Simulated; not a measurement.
# Pt chain started as a zigzag under tension and compression, part 3 of 4

Wanted: energy, moment and open channels of the Pt chain started as a zigzag from 12 % compression to 30 % stretch.

DFT PBE, plane waves, PAW; relaxation of a chain's period (the session's first sound run).

So far, conductance of the lead as this run defines it (G₀): step 4 (the chain at a fixed length, period over the relaxed period …) 1.19; step 6 (other starting moments, period over the relaxed period 0.92 …) 1.50; step 8 (other starting moments, period over the relaxed period 0.96 …) 1.50.

## Step 9: Strain along the wire, period over the relaxed period 1, k-mesh 1×1×19

This step: DFT PBE, plane waves, PAW; relaxation at a fixed period.

The period is set to 1.0 times the relaxed one and the atoms relax within it, as the point of reference.

input.yaml

```yaml
crystal:
  lattice:
    - [9.0, 0.0, 0.0]
    - [0.0, 7.5, 0.0]
    - [0.0, 0.0, 4.2588590779]
  atoms:
    - { symbol: Pt, position: [0.443957472, 0.5, 0.0], spin: 0.6 }
    - { symbol: Pt, position: [0.556042528, 0.5, 0.5], spin: 0.6 }
magnetization:
  spin_polarized: true
kpoints:
  mp_grid: { grid: [1, 1, 19] }
scf:
  occupations: { method: fermi_dirac, width: 0.05 }
hamiltonian:
  xc: pbe
relax:
  max_steps: 40
```

On the command line:

```
dft run input.yaml --threads 4 --pin off --max-ram 8192MiB --backend cpu --events-out ev --progress --plain --runs-dir out
```

Numbers of over 12 decimals in the logs are rounded to 6 here.

The log of the run:

```text
[...]
Crystal: 2 atoms, lattice volume = 287.473 Å³
Basis set: ecut = 420 eV, 5601 PW (Γ), exchange–correlation on 128×108×60 points (8 copies of the dense FFT grid, shifted against one another)
Bands: 23, of which v1, the nominal top of the filled ones, is band 18 counted from 1 (17 counted from 0)
Symmetry: 8 space group operations
[...]
k-points: 10 of 19
[...]
--- Forces (eV/Å), atoms counted from 1 ---
  atom   1  Pt     0.00211184     0.00000000     0.00000000
  atom   2  Pt    -0.00211184     0.00000000     0.00000000
  max |Σ_I F_I| component: 0.00e0 eV/Å
--- Relaxed structure (2 steps of the walk, 2 accepted, 0 SCFs on fresh bases) ---
  F+E_penalty+E_count = -25041.42660155 eV   max|allowed force component| = 2.112e-3 eV/Å
  atoms:
    - { symbol: Pt, position: [0.443957472, 0.5, 0.0] }
    - { symbol: Pt, position: [0.556042528, 0.5, 0.500000] }
[key lines of the parts left out:]
SCF converged after 4 iterations
Magnetization: 0.0001 μB (18.0001 up, 17.9999 down)
Free energy (F): -25041.426602 eV
Fermi energy:    -2.709130 eV
```

Elapsed: 8.6 s, on 4 threads of Intel Xeon Platinum 8488C (Sapphire Rapids), shared host; peak memory 0.63 GiB.

No atom moved by 0.005 Å in the relaxation.

The starting moments have collapsed: the run ends non-magnetic.

## Step 10: At a set period, period over the relaxed period 1, k-mesh 1×1×19

This step: DFT PBE, plane waves, PAW; channels and complex bands of a perfect chain.

The period is set to 1.0 times the relaxed one, as the point of reference.

Changes to input.yaml since step 9:

```diff
@@ -16,3 +16,9 @@
   xc: pbe
-relax:
-  max_steps: 40
+output:
+  transmission:
+    e_range: [-2, 2]
+    de: 0.035
+    kmesh: [1, 1]
+    reduced_basis: true
+    leads: [[0, 0]]
+  stress: true
```

The log of the run:

```text
[...]
Crystal: 2 atoms, lattice volume = 287.473 Å³
Basis set: ecut = 420 eV, 5601 PW (Γ)
Bands: 23, of which v1, the nominal top of the filled ones, is band 18 counted from 1 (17 counted from 0)
Symmetry: 8 space group operations
[...]
k-points: 10 of 19
[...]
Starting moments: Σ|m| = 1.2 μB on 2 of 2 sites
[...]
--- Transmission ---
  basis      : 595 plane waves across, 6 finite elements along
  points     : 1, standing for a mesh of 1 x 1
[...]
crystal 0  : Pt2, at the sites [0, 0], period 4.2589 Å: whole cells are its period
[...]
filled         : 4.2 meV under the level at which it is neutral
    channels       : 2.000000e0 up, 2.000000e0 down
[...]
[key lines of the parts left out:]
SCF converged after 13 iterations
Magnetization: 0.0000 μB (18.0000 up, 18.0000 down)
Free energy (F): -25041.426616 eV
Fermi energy:    -2.709140 eV
P = ⅓ Tr σ = -0.0320 GPa (-0.320 kbar)
```

Elapsed: 71 s, on 4 threads; peak memory 0.69 GiB; 3.4 min of CPU time.

Open channels of the lead against energy, zero at the Fermi level:

| energy (eV) | spin up | spin down |
| --- | --- | --- |
| -2.000 | 4 | 4 |
| -1.790 | 4 | 4 |
| -1.615 | 4 | 4 |
| -1.405 | 3 | 3 |
| -1.195 | 2 | 2 |
| -0.985 | 3 | 3 |
| -0.810 | 3 | 3 |
| -0.600 | 3 | 3 |
| -0.390 | 3 | 3 |
| -0.215 | 2 | 2 |
| -0.005 | 2 | 2 |
| 0.205 | 2 | 2 |
| 0.415 | 1 | 1 |
| 0.590 | 1 | 1 |
| 0.800 | 1 | 1 |
| 1.010 | 1 | 1 |
| 1.185 | 1 | 1 |
| 1.395 | 1 | 1 |
| 1.605 | 1 | 1 |
| 1.815 | 1 | 1 |

At the computed energy nearest the Fermi level there are 2 spin-up and 2 spin-down channels, and the thermal average gives 2.00 G₀.

## Step 11: At a strained period, period over the relaxed period 1.04, k-mesh 1×1×19

This step: DFT PBE, plane waves, PAW; relaxation at a fixed period.

The period is set to 1.04 times the relaxed one and the atoms relax within it: the two rows can move towards or away from each other, so bond angles take up part of the strain.

The cell differs from the one that the last finished run ended in (c 4.259 → 4.429 Å).

input.yaml, the sections that differ from step 10:

```yaml
crystal:
  lattice:
    - [9.0, 0.0, 0.0]
    - [0.0, 7.5, 0.0]
    - [0.0, 0.0, 4.429213441]
  atoms:
    - { symbol: Pt, position: [0.443957472, 0.5, 0.0], spin: 0.6 }
    - { symbol: Pt, position: [0.556042528, 0.5, 0.5], spin: 0.6 }
relax:
  max_steps: 40
# magnetization, kpoints, scf, hamiltonian: as in step 10
# output: removed
```

The log of the run:

```text
[...]
Crystal: 2 atoms, lattice volume = 298.972 Å³
Basis set: ecut = 420 eV, 5869 PW (Γ), exchange–correlation on 128×108×60 points (8 copies of the dense FFT grid, shifted against one another)
Bands: 23, of which v1, the nominal top of the filled ones, is band 18 counted from 1 (17 counted from 0)
Symmetry: 8 space group operations
[...]
k-points: 10 of 19
[...]
--- Forces (eV/Å), atoms counted from 1 ---
  atom   1  Pt     0.00189631     0.00000000     0.00000000
  atom   2  Pt    -0.00189631     0.00000000     0.00000000
  max |Σ_I F_I| component: 0.00e0 eV/Å
--- Relaxed structure (4 steps of the walk, 3 accepted, 0 SCFs on fresh bases) ---
  F+E_penalty+E_count = -25041.35019894 eV   max|allowed force component| = 1.896e-3 eV/Å
  atoms:
    - { symbol: Pt, position: [0.448334, 0.5, 0.0] }
    - { symbol: Pt, position: [0.551666, 0.5, 0.500000] }
[key lines of the parts left out:]
SCF converged after 7 iterations
Magnetization: 0.0000 μB (18.0000 up, 18.0000 down)
Free energy (F): -25041.350199 eV
Fermi energy:    -3.091701 eV
```

Run time: 19 s. Hardware: 4 threads; peak memory 0.65 GiB.

The relaxation ends 15 meV an atom lower, with a largest force component of 0.0019 eV/Å. The starting moments have collapsed: the run ends non-magnetic.

## Step 12: The chain at a fixed length, period over the relaxed period 1.04, k-mesh 1×1×19

This step: DFT PBE, plane waves, PAW; channels and complex bands of a perfect chain.

The period is set to 1.04 times the relaxed one: the two rows can move towards or away from each other, so bond angles take up part of the strain.

input.yaml, the sections that differ from step 11:

```yaml
crystal:
  lattice:
    - [9.0, 0.0, 0.0]
    - [0.0, 7.5, 0.0]
    - [0.0, 0.0, 4.429213441]
  atoms:
    - { symbol: Pt, position: [0.4483344102, 0.5, 0.0], spin: 0.6 }
    - { symbol: Pt, position: [0.5516655898, 0.5, 0.5], spin: 0.6 }
output:
  transmission:
    e_range: [-2, 2]
    de: 0.035
    kmesh: [1, 1]
    reduced_basis: true
    leads: [[0, 0]]
  stress: true
# magnetization, kpoints, scf, hamiltonian: as in step 11
# relax: removed
```

The log of the run:

```text
[...]
Crystal: 2 atoms, lattice volume = 298.972 Å³
Basis set: ecut = 420 eV, 5869 PW (Γ)
Bands: 23, of which v1, the nominal top of the filled ones, is band 18 counted from 1 (17 counted from 0)
Symmetry: 8 space group operations
[...]
k-points: 10 of 19
[...]
Starting moments: Σ|m| = 1.2 μB on 2 of 2 sites
[...]
--- Transmission ---
  basis      : 595 plane waves across, 6 finite elements along
  points     : 1, standing for a mesh of 1 x 1
[...]
crystal 0  : Pt2, at the sites [0, 0], period 4.4292 Å: whole cells are its period
[...]
filled         : 7.1 meV over the level at which it is neutral
    channels       : 2.000000e0 up, 2.000000e0 down
[...]
[key lines of the parts left out:]
SCF converged after 11 iterations
Magnetization: 0.0000 μB (18.0000 up, 18.0000 down)
Free energy (F): -25041.350226 eV
Fermi energy:    -3.091729 eV
P = ⅓ Tr σ = -0.7536 GPa (-7.536 kbar)
```

It took 87 s on 4 threads; peak memory 0.68 GiB; 4.4 min of CPU time.

At the computed energy nearest the Fermi level there are 2 spin-up and 2 spin-down channels, and the thermal average gives 2.00 G₀. The change of length costs 0.076 eV a cell and leaves no moment.

## Step 13: Strain along the wire, period over the relaxed period 1.08, k-mesh 1×1×18

This step: DFT PBE, plane waves, PAW; relaxation at a fixed period.

The period is set to 1.08 times the relaxed one and the atoms relax within it: the two rows can move towards or away from each other, so bond angles take up part of the strain.

The cell differs from the one that the last finished run ended in (c 4.429 → 4.600 Å).

input.yaml, the sections that differ from step 12:

```yaml
crystal:
  lattice:
    - [9.0, 0.0, 0.0]
    - [0.0, 7.5, 0.0]
    - [0.0, 0.0, 4.5995678041]
  atoms:
    - { symbol: Pt, position: [0.443957472, 0.5, 0.0], spin: 0.6 }
    - { symbol: Pt, position: [0.556042528, 0.5, 0.5], spin: 0.6 }
kpoints:
  mp_grid: { grid: [1, 1, 18] }
relax:
  max_steps: 40
# magnetization, scf, hamiltonian: as in step 12
# output: removed
```

The log of the run:

```text
[...]
Crystal: 2 atoms, lattice volume = 310.471 Å³
Basis set: ecut = 420 eV, 6069 PW (Γ), exchange–correlation on 128×108×64 points (8 copies of the dense FFT grid, shifted against one another)
Bands: 23, of which v1, the nominal top of the filled ones, is band 18 counted from 1 (17 counted from 0)
Symmetry: 8 space group operations
[...]
k-points: 10 of 18
[...]
--- Forces (eV/Å), atoms counted from 1 ---
  atom   1  Pt     0.00058649     0.00000000     0.00000000
  atom   2  Pt    -0.00058649     0.00000000     0.00000000
  max |Σ_I F_I| component: 0.00e0 eV/Å
--- Relaxed structure (5 steps of the walk, 5 accepted, 0 SCFs on fresh bases) ---
  F+E_penalty+E_count = -25041.13601302 eV   max|allowed force component| = 5.865e-4 eV/Å
  atoms:
    - { symbol: Pt, position: [0.452759, 0.5, 0.0] }
    - { symbol: Pt, position: [0.547241, 0.5, 0.5] }
[key lines of the parts left out:]
SCF converged after 11 iterations
Magnetization: 0.2061 μB (18.1031 up, 17.8969 down)
Free energy (F): -25041.136013 eV
Fermi energy:    -3.380599 eV
```

Elapsed: 23 s, on 4 threads; peak memory 0.67 GiB; 68 s of CPU time.

The relaxation ends 33 meV an atom lower, with a largest force component of 5.9e-4 eV/Å.

## Step 14: At a set period, period over the relaxed period 1.08, k-mesh 1×1×18

This step: DFT PBE, plane waves, PAW; channels and complex bands of a perfect chain.

The period is set to 1.08 times the relaxed one: the two rows can move towards or away from each other, so bond angles take up part of the strain.

input.yaml, the sections that differ from step 13:

```yaml
crystal:
  lattice:
    - [9.0, 0.0, 0.0]
    - [0.0, 7.5, 0.0]
    - [0.0, 0.0, 4.5995678041]
  atoms:
    - { symbol: Pt, position: [0.4527587511, 0.5, 0.0], spin: 0.08 }
    - { symbol: Pt, position: [0.5472412489, 0.5, 0.5], spin: 0.08 }
output:
  transmission:
    e_range: [-2, 2]
    de: 0.035
    kmesh: [1, 1]
    reduced_basis: true
    leads: [[0, 0]]
  stress: true
# magnetization, kpoints, scf, hamiltonian: as in step 13
# relax: removed
```

The log of the run:

```text
[...]
Crystal: 2 atoms, lattice volume = 310.471 Å³
Basis set: ecut = 420 eV, 6069 PW (Γ)
Bands: 23, of which v1, the nominal top of the filled ones, is band 18 counted from 1 (17 counted from 0)
Symmetry: 8 space group operations
[...]
k-points: 10 of 18
[...]
Starting moments: Σ|m| = 0.16 μB on 2 of 2 sites
[...]
--- Transmission ---
  basis      : 595 plane waves across, 6 finite elements along
  points     : 1, standing for a mesh of 1 x 1
[...]
crystal 0  : Pt2, at the sites [0, 0], period 4.5996 Å: whole cells are its period
[...]
filled         : 23.5 meV over the level at which it is neutral
    channels       : 2.000000e0 up, 2.000000e0 down
[...]
[key lines of the parts left out:]
SCF converged after 16 iterations
Magnetization: 0.2062 μB (18.1031 up, 17.8969 down)
Free energy (F): -25041.136052 eV
Fermi energy:    -3.380633 eV
P = ⅓ Tr σ = -1.2474 GPa (-12.474 kbar)
```

Run time: 71 s. Hardware: 4 threads; peak memory 0.8 GiB.

At the computed energy nearest the Fermi level there are 2 spin-up and 2 spin-down channels, and the thermal average gives 2.13 G₀. The change of length costs 0.300 eV a cell and leaves an absolute moment of 0.21 μB a cell.

## Step 15: Strain along the wire, period over the relaxed period 1.13, k-mesh 1×1×17

This step: DFT PBE, plane waves, PAW; relaxation at a fixed period.

The period is set to 1.13 times the relaxed one and the atoms relax within it: the two rows can move towards or away from each other, so bond angles take up part of the strain.

The cell differs from the one that the last finished run ended in (c 4.600 → 4.813 Å).

input.yaml, the sections that differ from step 14:

```yaml
crystal:
  lattice:
    - [9.0, 0.0, 0.0]
    - [0.0, 7.5, 0.0]
    - [0.0, 0.0, 4.812510758]
  atoms:
    - { symbol: Pt, position: [0.443957472, 0.5, 0.0], spin: 0.6 }
    - { symbol: Pt, position: [0.556042528, 0.5, 0.5], spin: 0.6 }
kpoints:
  mp_grid: { grid: [1, 1, 17] }
relax:
  max_steps: 40
# magnetization, scf, hamiltonian: as in step 14
# output: removed
```

The log of the run:

```text
[...]
Crystal: 2 atoms, lattice volume = 324.844 Å³
Basis set: ecut = 420 eV, 6315 PW (Γ), exchange–correlation on 128×108×72 points (8 copies of the dense FFT grid, shifted against one another)
Bands: 23, of which v1, the nominal top of the filled ones, is band 18 counted from 1 (17 counted from 0)
Symmetry: 8 space group operations
[...]
k-points: 9 of 17
[...]
--- Forces (eV/Å), atoms counted from 1 ---
  atom   1  Pt    -0.00314882     0.00000000     0.00000000
  atom   2  Pt     0.00314882     0.00000000     0.00000000
  max |Σ_I F_I| component: 0.00e0 eV/Å
--- Relaxed structure (4 steps of the walk, 4 accepted, 0 SCFs on fresh bases) ---
  F+E_penalty+E_count = -25040.79704078 eV   max|allowed force component| = 3.149e-3 eV/Å
  atoms:
    - { symbol: Pt, position: [0.463319, 0.5, 0.0] }
    - { symbol: Pt, position: [0.536681, 0.5, 0.5] }
[key lines of the parts left out:]
SCF converged after 7 iterations
Magnetization: 1.2782 μB (18.6391 up, 17.3609 down)
Free energy (F): -25040.797041 eV
Fermi energy:    -3.470228 eV
```

Wall time 15 s (4 threads); peak memory 0.67 GiB.

The relaxation ends 83 meV an atom lower, with a largest force component of 0.0031 eV/Å.

## Step 16: The chain at a fixed length, period over the relaxed period 1.13, k-mesh 1×1×17

This step: DFT PBE, plane waves, PAW; channels and complex bands of a perfect chain.

The period is set to 1.13 times the relaxed one: the two rows can move towards or away from each other, so bond angles take up part of the strain.

input.yaml, the sections that differ from step 15:

```yaml
crystal:
  lattice:
    - [9.0, 0.0, 0.0]
    - [0.0, 7.5, 0.0]
    - [0.0, 0.0, 4.812510758]
  atoms:
    - { symbol: Pt, position: [0.4633191919, 0.5, 0.0], spin: 0.48 }
    - { symbol: Pt, position: [0.5366808081, 0.5, 0.5], spin: 0.48 }
output:
  transmission:
    e_range: [-2, 2]
    de: 0.035
    kmesh: [1, 1]
    reduced_basis: true
    leads: [[0, 0]]
  stress: true
# magnetization, kpoints, scf, hamiltonian: as in step 15
# relax: removed
```

The log of the run:

```text
[...]
Crystal: 2 atoms, lattice volume = 324.844 Å³
Basis set: ecut = 420 eV, 6315 PW (Γ)
Bands: 23, of which v1, the nominal top of the filled ones, is band 18 counted from 1 (17 counted from 0)
Symmetry: 8 space group operations
[...]
k-points: 9 of 17
[...]
Starting moments: Σ|m| = 0.96 μB on 2 of 2 sites
[...]
--- Transmission ---
  basis      : 595 plane waves across, 6 finite elements along
  points     : 1, standing for a mesh of 1 x 1
[...]
crystal 0  : Pt2, at the sites [0, 0], period 4.8125 Å: whole cells are its period
[...]
filled         : 8.4 meV under the level at which it is neutral
    channels       : 2.000000e0 up, 3.000000e0 down
[...]
[key lines of the parts left out:]
SCF converged after 11 iterations
Magnetization: 1.2782 μB (18.6391 up, 17.3609 down)
Free energy (F): -25040.797061 eV
Fermi energy:    -3.470252 eV
P = ⅓ Tr σ = -1.3737 GPa (-13.737 kbar)
```

The job ended after 53 s (4 threads; peak memory 0.66 GiB; 3 min of CPU time).

At the computed energy nearest the Fermi level there are 2 spin-up and 3 spin-down channels, and the thermal average gives 2.60 G₀. The change of length costs 0.633 eV a cell and leaves an absolute moment of 1.28 μB a cell.

## Step 17: At a strained period, period over the relaxed period 1.2, k-mesh 1×1×16

This step: DFT PBE, plane waves, PAW; relaxation at a fixed period.

The period is set to 1.2 times the relaxed one and the atoms relax within it: the two rows can move towards or away from each other, so bond angles take up part of the strain.

The cell differs from the one that the last finished run ended in (c 4.813 → 5.111 Å).

input.yaml, the sections that differ from step 16:

```yaml
crystal:
  lattice:
    - [9.0, 0.0, 0.0]
    - [0.0, 7.5, 0.0]
    - [0.0, 0.0, 5.1106308934]
  atoms:
    - { symbol: Pt, position: [0.443957472, 0.5, 0.0], spin: 0.6 }
    - { symbol: Pt, position: [0.556042528, 0.5, 0.5], spin: 0.6 }
kpoints:
  mp_grid: { grid: [1, 1, 16] }
relax:
  max_steps: 40
# magnetization, scf, hamiltonian: as in step 16
# output: removed
```

The log of the run:

```text
[...]
Crystal: 2 atoms, lattice volume = 344.968 Å³
Basis set: ecut = 420 eV, 6759 PW (Γ), exchange–correlation on 128×108×72 points (8 copies of the dense FFT grid, shifted against one another)
Bands: 23, of which v1, the nominal top of the filled ones, is band 18 counted from 1 (17 counted from 0)
Symmetry: 8 space group operations
[...]
k-points: 9 of 16
[...]
k-point 8 ↓: bands = [... 14 lower, -4.3943, -4.3943, -4.3926, -4.3926, -4.0130, -4.0130, 2.2816, 2.2816, ... 1 higher]
--- Relaxed structure (9 steps of the walk, 8 accepted, 0 SCFs on fresh bases) ---
  F+E_penalty+E_count = -25040.30673873 eV   max|allowed force component| = 5.672e-4 eV/Å
  atoms:
    - { symbol: Pt, position: [0.499534, 0.5, 0.0] }
    - { symbol: Pt, position: [0.500466, 0.5, 0.500000] }
[key lines of the parts left out:]
SCF converged after 3 iterations
Magnetization: -0.0000 μB (18.0000 up, 18.0000 down)
Free energy (F): -25040.306739 eV
Fermi energy:    -3.736543 eV
```

Wall time 37 s (4 threads); peak memory 0.7 GiB; 2.1 min of CPU time.

The relaxation ends 199 meV an atom lower, with a largest force component of 5.7e-4 eV/Å. The starting moments have collapsed: the run ends non-magnetic.

(Part 3 of 4 ends here.)

[Logs are printed without paths, hosts, clocks, repeated set-up lines and the standing remarks that a program may print on its own settings, such as how far it seeks lower states.]

[Hosts, paths, dates, database ids (printed as entryN), source tags and the programs' standing remarks are cut or masked in the printed files.]
